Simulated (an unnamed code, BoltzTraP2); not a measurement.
# Band extrema and thermoelectric coefficients of Ba2TeS (invented, CuAu-ordered zincblende type), part 2 of 3

Aim: where do the bands of Ba2TeS (invented, CuAu-ordered zincblende type) have their extrema, how heavy are electrons and holes, and what Seebeck coefficient follows?

unnamed code; DFT PBE, scalar-relativistic, plane waves, PAW.

So far, gap on the ground-state mesh (eV): step 2 (a first look on a coarse mesh) 2.36; step 3 (relaxing cell and atoms) 2.21; step 4 (relaxing cell and atoms, k-mesh 6×6×4, smearing width 0.02 eV) 2.23. The relaxed cell has a = 5.237, c = 7.429 Å (conventional setting).

### Step 5. Tighter thresholds

The runs that follow take small differences, which need a base closer to rest than an ordinary relaxation gives.

Input file input.yaml:

```yaml
crystal:
  lattice:
    - [5.236633722, 0.0, 0.0]
    - [0.0, 5.236633722, 0.0]
    - [0.0, 0.0, 7.4286447537]
  atoms:
    - { symbol: S, position: [0.0, 0.0, 0.0] }
    - { symbol: Te, position: [0.5, 0.5, 0.5] }
    - { symbol: Ba, position: [0.0, 0.5, 0.2176359505] }
    - { symbol: Ba, position: [0.5, 0.0, 0.7823640495] }
kpoints:
  mp_grid: { grid: [6, 6, 4] }
hamiltonian:
  xc: pbe
scf:
  occupations: { method: fixed }
output:
  forces: true
  stress: true
  eigenvalues: true
relax:
  adjacent_minimum: "off"
  f_tol: 0.001
  max_steps: 60
  cell: { stress_tol: 0.01 }
```

Command:

```sh
$ dft run input.yaml --threads 2 --pin off --max-ram 5120MiB --backend cpu --events-out ev --progress --plain --runs-dir out
```

Numbers of over 12 decimals in the logs are rounded to 6 here.

What it wrote:

```text
[...]
Crystal: 4 atoms, lattice volume = 203.711 Å³
Basis set: ecut = 420 eV, 4017 PW (Γ), exchange–correlation on 72×72×100 points (8 copies of the dense FFT grid, shifted against one another)
Bands: 26, of which v1, the nominal top of the filled ones, is band 21 counted from 1 (20 counted from 0)
Symmetry: 8 space group operations
[...]
--- Relaxed structure (6 steps of the walk, 6 accepted, 1 SCFs on fresh bases) ---
[...]
cell:  # Å, volume = 203.6372 Å³
    - [5.251326, 0, 2.087657998257277e-18]
    - [0, 5.251326, 0]
    - [2.9615341571666555e-18, 0, 7.384469]
  atoms:
    - { symbol: S, position: [0, 0, 0] }
    - { symbol: Te, position: [0.5, 0.5, 0.500000] }
    - { symbol: Ba, position: [0, 0.5, 0.217170] }
    - { symbol: Ba, position: [0.5, 0.0, 0.782830] }
[key lines of the parts left out:]
SCF converged after 7 iterations
Free energy (F): -19787.937956 eV
Fermi energy:    3.332266 eV
P = ⅓ Tr σ = -0.0012 GPa (-0.012 kbar)
```

The job ended after 53 s (2 threads of Arm Neoverse V2, shared host; peak memory 0.49 GiB; 1.8 min of CPU time).

Step by step:

| step | energy less that of the first step (eV) | largest force component (eV/Å) | pressure (GPa) | volume (Å³) |
| --- | --- | --- | --- | --- |
| 1 | 0.0000 | 0.0015 | -0.01 | 203.71 |
| 2 | 0.0000 | 0.0004 | 0.00 | 203.66 |
| 3 | 0.0000 | 0.0018 | 0.01 | 203.53 |
| 4 | 0.0000 | 0.0012 | 0.01 | 203.59 |
| 5 | -0.0001 | 0.0001 | 0.00 | 203.64 |
| 6 | -0.0001 | 0.0004 | 0.00 | 203.64 |
| 7* | -0.0001 | 0.0004 | 0.00 | 203.64 |

Relaxation steps marked * repeat the geometry before them on a plane-wave basis chosen anew for their cell, so energy and pressure can jump there.

The run keeps the 8 symmetry operations that it works with, so distortions that break them were not tested.

| conventional cell, symmetrised | before | after | change |
| --- | --- | --- | --- |
| a (Å) | 5.237 | 5.251 | +0.3 % |
| b (Å) | 5.237 | 5.251 | +0.3 % |
| c (Å) | 7.429 | 7.384 | -0.6 % |
| volume (Å³/atom) | 50.93 | 50.91 | -0.0 % |

Final coordinates:

```xyz
4
Lattice="5.2513 0.0000 0.0000 0.0000 5.2513 0.0000 0.0000 0.0000 7.3845" Properties=species:S:1:pos:R:3 pbc="T T T"
S     0.0000    0.0000    0.0000
Te    2.6257    2.6257    3.6922
Ba    0.0000    2.6257    1.6037
Ba    2.6257    0.0000    5.7808
```

Numbers from this step:

```
free energy                         : -19787.9380 eV
pressure                            : -0.001151 GPa
volume per atom                     : 50.91 Å³
gap on the ground-state mesh        : 2.247 eV
direct gap on the ground-state mesh : 2.247 eV
```

The cell shrank by 0.0 % in volume.

### Step 6. Band mesh and path

A mesh of 12×12×8 points at fixed density shows where the extrema lie and feeds the interpolation.

Input file input.yaml:

```yaml
crystal:
  lattice:
    - [5.2513255537, 0.0, 0.0]
    - [0.0, 5.2513255537, 0.0]
    - [0.0, 0.0, 7.3844693689]
  atoms:
    - { symbol: S, position: [0.0, 0.0, 0.0] }
    - { symbol: Te, position: [0.5, 0.5, 0.5] }
    - { symbol: Ba, position: [0.0, 0.5, 0.2171703139] }
    - { symbol: Ba, position: [0.5, 0.0, 0.7828296861] }
kpoints:
  mp_grid: { grid: [6, 6, 4] }
  band_path:
    path:
      - [[0.0, 0.0, 0.0], [0.0, 0.5, 0.0], [0.5, 0.5, 0.0], [0.0, 0.0, 0.0], [0.0, 0.0, 0.5], [0.0, 0.5, 0.5], [0.5, 0.5, 0.5], [0.0, 0.0, 0.5]]
      - [[0.0, 0.5, 0.0], [0.0, 0.5, 0.5]]
      - [[0.5, 0.5, 0.0], [0.5, 0.5, 0.5]]
    npoints: 8
hamiltonian:
  xc: pbe
scf:
  occupations: { method: gaussian, width: 0.01 }
  n_extra_bands: 10
output:
  eigenvalues: true
  boltztrap: { nscf_kmesh: [12, 12, 8] }
checkpoint:
  read: start.run
  write: ck
  compress: false
  write_wavefunctions: false
  write_every: 100000
```

What it wrote:

```text
Warning: checkpoint.read: basis.xc_grid differs: saved 2, current 1 (points along each axis for each point of the dense box; where the key is left out runs that use forces, runs that use the stress, dielectric runs by a finite field, finite-displacement phonons, runs of phonons.displacement_patterns under a GGA or a meta-GGA, phonons by method: dfpt, dielectric runs by the response, runs on support functions, runs on [...]
[...]
Crystal: 4 atoms, lattice volume = 203.637 Å³
Basis set: ecut = 420 eV, 3993 PW (Γ)
Bands: 31, of which v1, the nominal top of the filled ones, is band 21 counted from 1 (20 counted from 0)
Symmetry: 8 space group operations
[...]
k-points: 30 of 144 (time reversal used)
[...]
SCF iter   2: F=-19787.938099 eV  HF=-19787.938099 eV  |F-HF|=1.79e-8  |Δ(HF+E_count)|=   4.98e-8  Δρ=6.39e-7  dr2=1.66e-9  ethr=7.59e-12  ⟨swp⟩=7.5  Hψ=4494  notcnv=0
SCF 1 converged in 2 iterations: F = -19787.938099 eV  dr2 = 1.66e-9
[...]
NSCF: frozen V_eff on 75 k-points
[...]
SCF converged after 2 iterations
Free energy (F): -19787.938099 eV
[...]
Internal energy: -19787.938099 eV  (E = F + TS)
E sigma→0 (E₀):  -19787.938099 eV
Fermi energy:    4.455746 eV
[...]
--- Band table (eV; the first three rows and the last of 30) ---
  k-point 0: bands = [... 17 lower, 2.5009, 2.6636, 3.3323, 3.3323, 5.5792, 6.4600, 7.3436, 7.6643, ... 6 higher]
  k-point 1: bands = [... 17 lower, 2.5353, 2.5353, 3.2708, 3.2708, 5.9891, 6.5436, 7.5923, 7.6988, ... 6 higher]
  k-point 2: bands = [... 17 lower, 2.5755, 2.5755, 3.2042, 3.2042, 6.4540, 6.8674, 7.4491, 7.5092, ... 6 higher]
  k-point 29: bands = [... 17 lower, 2.8679, 2.8679, 3.0861, 3.2193, 6.1296, 6.5114, 7.0298, 7.0298, ... 6 higher]
```

It took 46 s on 2 threads; peak memory 0.69 GiB; 91 s of CPU time.

This step gave:

- free energy: -19787.9381 eV

The electronic bands at the labelled points (eV, zero at the Fermi level of the run; v1 is the highest filled band, c1 the lowest empty one):

| point | v4 | v3 | v2 | v1 | c1 | c2 | c3 | c4 |
| --- | --- | --- | --- | --- | --- | --- | --- | --- |
| Γ | -1.96 | -1.79 | -1.12 | -1.12 | 1.12 | 2.00 | 2.89 | 3.21 |
| halfway | -1.94 | -1.70 | -1.41 | -1.17 | 1.53 | 2.45 | 2.79 | 2.91 |
| X | -1.83 | -1.73 | -1.62 | -1.20 | 2.09 | 2.58 | 2.90 | 3.08 |
| halfway | -1.62 | -1.46 | -1.41 | -1.24 | 1.76 | 2.27 | 2.77 | 3.14 |
| M | -1.37 | -1.29 | -1.29 | -1.26 | 1.70 | 2.04 | 2.92 | 2.92 |
| halfway | -1.81 | -1.56 | -1.39 | -1.24 | 1.61 | 2.37 | 2.75 | 2.94 |
| Γ | -1.96 | -1.79 | -1.12 | -1.12 | 1.12 | 2.00 | 2.89 | 3.21 |
| halfway | -1.92 | -1.92 | -1.19 | -1.19 | 1.53 | 2.09 | 3.14 | 3.24 |
| Z | -1.88 | -1.88 | -1.25 | -1.25 | 2.00 | 2.41 | 2.99 | 3.05 |
| halfway | -1.91 | -1.76 | -1.45 | -1.25 | 2.40 | 2.45 | 3.14 | 3.24 |
| R | -1.91 | -1.59 | -1.58 | -1.26 | 2.40 | 3.08 | 3.17 | 3.28 |
| halfway | -1.69 | -1.51 | -1.45 | -1.41 | 1.94 | 2.56 | 2.83 | 2.84 |
| A | -1.59 | -1.59 | -1.37 | -1.24 | 1.67 | 2.06 | 2.57 | 2.57 |
| halfway | -1.78 | -1.61 | -1.46 | -1.42 | 2.19 | 2.75 | 2.83 | 2.92 |
| Z | -1.88 | -1.88 | -1.25 | -1.25 | 2.00 | 2.41 | 2.99 | 3.05 |
| jump to X | -1.83 | -1.73 | -1.62 | -1.20 | 2.09 | 2.58 | 2.90 | 3.08 |
| halfway | -1.88 | -1.65 | -1.60 | -1.23 | 2.23 | 2.85 | 3.04 | 3.06 |
| R | -1.91 | -1.59 | -1.58 | -1.26 | 2.40 | 3.08 | 3.17 | 3.28 |
| jump to M | -1.37 | -1.29 | -1.29 | -1.26 | 1.70 | 2.04 | 2.92 | 2.92 |
| halfway | -1.41 | -1.41 | -1.37 | -1.25 | 1.69 | 2.05 | 2.72 | 2.72 |
| A | -1.59 | -1.59 | -1.37 | -1.24 | 1.67 | 2.06 | 2.57 | 2.57 |

On this path the gap is direct, 2.25 eV, with the valence top at Γ and the conduction bottom at Γ.

### Step 7. Curvature at the band edges

The curvature is taken from levels at small steps around each extremum, in 13 directions and at two step lengths.

input.yaml, the sections that differ from step 6:

```yaml
kpoints:
  mp_grid: { grid: [6, 6, 4] }
output:
  eigenvalues: true
  eigenstates:
    kpoints:
      - [0.0, 0.0, 0.0]
      - [0.006686195, 0.0, 0.0]
      - [0.0, 0.006686195, 0.0]
      - [0.0, 0.0, 0.009402198]
      - [0.004727854, 0.004727854, 0.0]
      - [0.004727854, -0.004727854, 0.0]
      - [0.004727854, 0.0, 0.006648358]
      - [0.004727854, 0.0, -0.006648358]
      [... 204 more points cut here ...]
# crystal, hamiltonian, scf, checkpoint: as in step 6
```

What it wrote:

```text
[...]
Crystal: 4 atoms, lattice volume = 203.637 Å³
Basis set: ecut = 420 eV, 3993 PW (Γ)
Bands: 31, of which v1, the nominal top of the filled ones, is band 21 counted from 1 (20 counted from 0)
Symmetry: 8 space group operations
[...]
k-points: 30 of 144 (time reversal used)
[...]
SCF iter   2: F=-19787.938099 eV  HF=-19787.938099 eV  |F-HF|=1.79e-8  |Δ(HF+E_count)|=   4.98e-8  Δρ=6.39e-7  dr2=1.66e-9  ethr=7.59e-12  ⟨swp⟩=7.5  Hψ=4494  notcnv=0
SCF 1 converged in 2 iterations: F = -19787.938099 eV  dr2 = 1.66e-9
[...]
SCF converged after 2 iterations
Free energy (F): -19787.938099 eV
[...]
Internal energy: -19787.938099 eV  (E = F + TS)
E sigma→0 (E₀):  -19787.938099 eV
Fermi energy:    4.455746 eV
[...]
--- Band table (eV; the first three rows and the last of 30) ---
  k-point 0: bands = [... 17 lower, 2.5009, 2.6636, 3.3323, 3.3323, 5.5792, 6.4600, 7.3436, 7.6643, ... 6 higher]
  k-point 1: bands = [... 17 lower, 2.5353, 2.5353, 3.2708, 3.2708, 5.9891, 6.5436, 7.5923, 7.6988, ... 6 higher]
  k-point 2: bands = [... 17 lower, 2.5755, 2.5755, 3.2042, 3.2042, 6.4540, 6.8674, 7.4491, 7.5092, ... 6 higher]
  k-point 29: bands = [... 17 lower, 2.8679, 2.8679, 3.0861, 3.2193, 6.1296, 6.5114, 7.0298, 7.0298, ... 6 higher]
```

The job ended after 56 s (2 threads; peak memory 0.86 GiB).

Numbers from this step:

| Quantity | Value |
| --- | --- |
| gap | 2.247 eV |
| least direct gap at the extrema | 2.247 eV |

Principal masses from central differences at 0.008 and 0.03 1/Å; none where several bands meet, where no mass tensor could be fitted or where the gap at the point is too small for a parabola. Band extrema:

| band | point | k1 | k2 | k3 | valleys in the zone | degeneracy | E - E_VBM (eV) | direct gap there (eV) | m1 (m_e) | m2 (m_e) | m3 (m_e) | DOS mass of one valley (m_e) | conductivity mass (m_e) | non-parabolicity (1/eV) |
| --- | --- | --- | --- | --- | --- | --- | --- | --- | --- | --- | --- | --- | --- | --- |
| conduction | Γ | 0 | 0 | 0 | 1 | 1 | 2.247 | 2.247 | 0.359 | 0.497 | 0.497 | 0.446 | 0.441 | - |
| conduction | A | -0.5 | -0.5 | -0.5 | 1 | 1 | 2.797 | 2.91 | 1.72 | 1.72 | 10.3 | 3.13 | 2.39 | - |
| valence | Γ | 0 | 0 | 0 | 1 | 2 | 0 | 2.247 | - | - | - | - | - | - |
| valence | A | -0.5 | -0.5 | -0.5 | 1 | 1 | -0.113 | 2.91 | 1.57 | 1.57 | 12.3 | 3.12 | 2.21 | - |

Cartesian directions of the cell. Directional masses, by row:

| band | point | branch from the edge | offset from the edge (eV) | m along 100 (m_e) | m along 010 (m_e) | m along 001 (m_e) | m along 110 (m_e) | m along 101 (m_e) | m along 011 (m_e) | m along 111 (m_e) |
| --- | --- | --- | --- | --- | --- | --- | --- | --- | --- | --- |
| conduction | Γ | 1 | 0 | 0.497 | 0.497 | 0.359 | 0.497 | 0.417 | 0.417 | 0.441 |
| conduction | A | 1 | 0 | 1.72 | 1.72 | 9.82 | 1.72 | 2.96 | 2.96 | 2.4 |
| valence | Γ | 1 | 0 | 6.26 | 6.26 | 2.35 | 2.38 | 3.42 | 3.42 | 2.37 |
| valence | Γ | 2 | 0 | 0.887 | 0.887 | 2.35 | 1.15 | 1.29 | 1.29 | 1.39 |
| valence | A | 1 | 0 | 1.57 | 1.57 | 12.3 | 1.57 | 2.79 | 2.79 | 2.21 |

Band alignment, in eV, zero at the valence-band maximum:

|  | energy (eV) |
| --- | --- |
| conduction Γ | 2.25 |
| conduction A | 2.80 |
| valence Γ | 0.00 |
| valence Γ | 0.00 |
| valence A | -0.11 |

The refined gap is 2.247 eV, within a few meV of the value on the ground-state mesh. Spin–orbit coupling is left out, and with these heavy atoms it can move the edges and change the masses.

(Part 2 of 3 ends here.)

[Launcher and loader lines and one remark on files are left out of these logs.]

[Logs are printed without paths, hosts, clocks, repeated set-up lines and the standing remarks that a program may print on its own settings, such as how far it seeks lower states.]

[Hosts, paths, dates, database ids (printed as entryN), source tags and the programs' standing remarks are cut or masked in the printed files.]
